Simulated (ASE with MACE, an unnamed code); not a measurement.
# Trimethylsilyl dimethylamine on hydroxylated HfO2(111): reaction energies

Which steps of the reaction of trimethylsilyl dimethylamine with hydroxylated HfO2(111) release energy, and how far does that hang on the level of theory?

Calculated with the unnamed code: Kohn-Sham DFT, PBE+D3(BJ), PAW (set soft_2), plane waves; cutoff 420 eV, fermi-dirac smearing of 0.025 eV (for the slabs). Every cell is relaxed with this functional, then solved at fixed geometry with r2SCAN+D4, PBE+D3(BJ) on a denser mesh, PBE, RPBE+D3(BJ) and HSE06+D3(BJ). Cutoffs: 420 eV for PBE+D3(BJ), PBE, RPBE+D3(BJ) and HSE06+D3(BJ); 500 eV for r2SCAN+D4.

**The cells**

The cell holds 63 atoms: 18 Hf, 39 O and 6 H. Cell: a = 10.776 Å, b = 10.776 Å, c = 22.312 Å, α = 90.0°, β = 90.0°, γ = 120.0°. It derives from HfO2 (hydroxylated HfO2(111)). The starting structure: Fluorite-type HfO2(111), 3 x 3 cells, two O-Hf-O trilayers, three waters split on the upper face (lattice constants typed as starting values near PBE's), about 15 Å of vacuum, lower atoms held. Vacuum lies along c. 27 atoms are held.

- Trimethylsilyl dimethylamine after losing dimethylamine on hydroxylated HfO2(111): the H of one O-H group replaced by the Si fragment of trimethylsilyl dimethylamine less one ligand, eased by MACE.
- Trimethylsilyl dimethylamine fragment with one ligand changed to OH on hydroxylated HfO2(111): the bound fragment with one more ligand replaced by OH, eased by MACE.

Molecules sit alone in boxes of 12 to 17 Å, at Γ at every level, with a smearing of 0.01 eV.

The input of the single point on the relaxed bare surface:

```yaml
crystal:
  lattice:
    - [10.77631, 0.0, 0.0]
    - [-5.38815, 9.33256, 0.0]
    - [0.0, 0.0, 22.31226]
  atoms:
    - { symbol: Hf, position: [0.99101, 0.00266, 0.07846] }
    - { symbol: O, position: [0.00864, 0.01297, 0.17073] }
    - { symbol: Hf, position: [0.2364, 0.12802, 0.20296] }
    - { symbol: O, position: [0.23657, 0.1102, 0.10504] }
    [... 57 atom lines left out ...]
    - { symbol: H, position: [0.55071, 0.86426, 0.32835] }
    - { symbol: H, position: [0.76207, 0.9227, 0.29262] }
kpoints:
  mp_grid: { grid: [1, 1, 1] }
hamiltonian:
  xc: pbe
  dispersion: d3bj
scf:
  occupations: { method: fermi_dirac, width: 0.025 }
output:
  forces: true
  populations: true
  dos:
    method: { smearing: { sigma: 0.08 } }
    de: 0.1
    projected:
      site_lists:
        H: [H]
        Hf: [Hf]
        O: [O]
        slab: [... 63 sites ...]
  eigenvalues: true
  write_density: true
  write_potential: true
  volumetric_format: npy
```

| cell | formula | k-mesh | relaxation steps | gain on relaxing (eV) | free energy, PBE+D3(BJ) (eV) | Kohn-Sham gap (eV) | time of its runs on this page |
| --- | --- | --- | --- | --- | --- | --- | --- |
| hydroxylated HfO2(111) | Hf18H6O39 | 1×1×1 | 8 | 0.09 | -305305.346 | 4.23 | 40 s |
| trimethylsilyl dimethylamine after losing dimethylamine on hydroxylated HfO2(111) | Hf18SiH14C3O39 | 1×1×1 | 9 | 0.18 | -306825.394 | 3.98 | 40 s |
| trimethylsilyl dimethylamine fragment with one ligand changed to OH on hydroxylated HfO2(111) | Hf18SiH12C2O40 | 1×1×1 | 17 | 0.25 | -307110.029 | 4.18 | 49 s |
| CH4 | H4C | 1×1×1 | 4 | 0.10 | -315.741 | 8.89 | 14 s |
| H2O | H2O | 1×1×1 | 4 | 0.15 | -599.231 | 6.23 | 15 s |
| dimethylamine | H7C2N | 1×1×1 | 9 | 0.28 | -998.564 | 4.42 | 20 s |
| trimethylsilyl dimethylamine | SiH15C5N | 1×1×1 | 19 | 0.19 | -2517.619 | 4.01 | 31 s |

The gap is that between the highest filled and lowest empty Kohn-Sham level; a dash marks none computed or no clear gap.

**Reaction energies**

Products less reactants, from the free energies above and their like at the other levels, in eV; negative values release energy:

| change | PBE+D3(BJ) | r2SCAN+D4 | PBE+D3(BJ), denser mesh | PBE | RPBE+D3(BJ) | HSE06+D3(BJ) |
| --- | --- | --- | --- | --- | --- | --- |
| ligand exchange: surface + trimethylsilyl dimethylamine → bound fragment + dimethylamine | -0.99 | -0.97 | -0.99 | -0.66 | -1.02 | -1.17 |
| co-reactant step: bound fragment + H2O → OH + CH4 | -1.14 | -1.28 | -1.14 | -1.25 | -1.02 | -1.15 |

Worked for the first row at PBE+D3(BJ): (-306825.394) + (-998.564) − (-305305.346) − (-2517.619) = -0.993 eV (from unrounded energies).

**What the relaxations did**

Bonds are pairs closer than 1.18 times the sum of covalent radii, pairs of two metal atoms left out; a bond counts as made or broken only if it crosses from under that bound to over 1.3 times, or back. All concern the added atoms.

| cell | bonds to the surface at the end | nearest contact (Å) | made in DFT | broken in DFT | largest move (Å) |
| --- | --- | --- | --- | --- | --- |
| trimethylsilyl dimethylamine after losing dimethylamine on hydroxylated HfO2(111) | 1 O–Si | Si–O 1.66 | none | none | 0.45 |
| trimethylsilyl dimethylamine fragment with one ligand changed to OH on hydroxylated HfO2(111) | 1 O–Si | Si–O 1.64 | none | none | 1.59 |

**Findings**

Row 1 releases 0.99 eV at PBE+D3(BJ). At the same geometries the levels give -1.17 (HSE06+D3(BJ)) to -0.66 eV (PBE), the denser mesh leaves it within 0.01 eV and the D3 term supplies -0.34 eV of it. Row 2 releases 1.14 eV at PBE+D3(BJ). At the same geometries the levels give -1.28 (r2SCAN+D4) to -1.02 eV (RPBE+D3(BJ)), the denser mesh leaves it within 0.01 eV and the D3 term supplies +0.10 eV of it.

Limits: These are static energies with no barriers, zero-point energy or heat. All slabs, the starting one too, were first eased by a machine-learned potential, and one starting arrangement a cell was relaxed; others may lie lower. Only one face is changed, and the cells carry no dipole correction. Levels with D3 or D4 differ in the size of their dispersion terms as well as in the functional. Spin–orbit coupling is left out, which matters for the levels of the heavy elements. In some runs the program notes that the exchange-correlation potential is rough where the density is thin.

Measured cost of this study's runs, whether or not they are used above, on shared hosts:

| program | run | level | atoms | k-mesh | cutoff | hardware | runs | wall time |
| --- | --- | --- | --- | --- | --- | --- | --- | --- |
| unnamed code | SCF | PBE+D3(BJ) | 3 to 75 | 1×1×1 to 2×2×1 | 420 eV | 1 × NVIDIA H100 80GB HBM3 with 11 threads of AMD EPYC 7R13 (Zen 3) | 8 | 1.8 to 4.1 s each |
| unnamed code | relaxation of atoms | PBE+D3(BJ) | 3 to 75 | 1×1×1 | 420 eV | 1 × NVIDIA H100 80GB HBM3 with 11 threads of AMD EPYC 7R13 (Zen 3) | 7 | 2.3 to 18 s each |
| unnamed code | SCF and DOS | PBE+D3(BJ) | 3 to 75 | 1×1×1 | 420 eV | 1 × NVIDIA H100 80GB HBM3 with 11 threads of AMD EPYC 7R13 (Zen 3) | 7 | 1.6 to 4 s each |
| unnamed code | SCF | r2SCAN+D4 | 3 to 75 | 1×1×1 | 500 eV | 1 × NVIDIA H100 80GB HBM3 with 11 threads of AMD EPYC 7R13 (Zen 3) | 7 | 2.1 to 4.2 s each |
| unnamed code | SCF | PBE | 3 to 75 | 1×1×1 | 420 eV | 1 × NVIDIA H100 80GB HBM3 with 11 threads of AMD EPYC 7R13 (Zen 3) | 7 | 1.8 to 2.8 s each |
| unnamed code | SCF | RPBE+D3(BJ) | 3 to 75 | 1×1×1 | 420 eV | 1 × NVIDIA H100 80GB HBM3 with 11 threads of AMD EPYC 7R13 (Zen 3) | 7 | 1.7 to 3.1 s each |
| unnamed code | SCF | HSE06+D3(BJ) | 3 to 75 | 1×1×1 | 420 eV | 1 × NVIDIA H100 80GB HBM3 with 11 threads of AMD EPYC 7R13 (Zen 3) | 7 | 2.5 to 15 s each |

[Logs are printed without paths, hosts, clocks, repeated set-up lines and the standing remarks that a program may print on its own settings, such as how far it seeks lower states.]

[Hosts, paths, dates, database ids (printed as entryN), source tags and the programs' standing remarks are cut or masked in the printed files.]
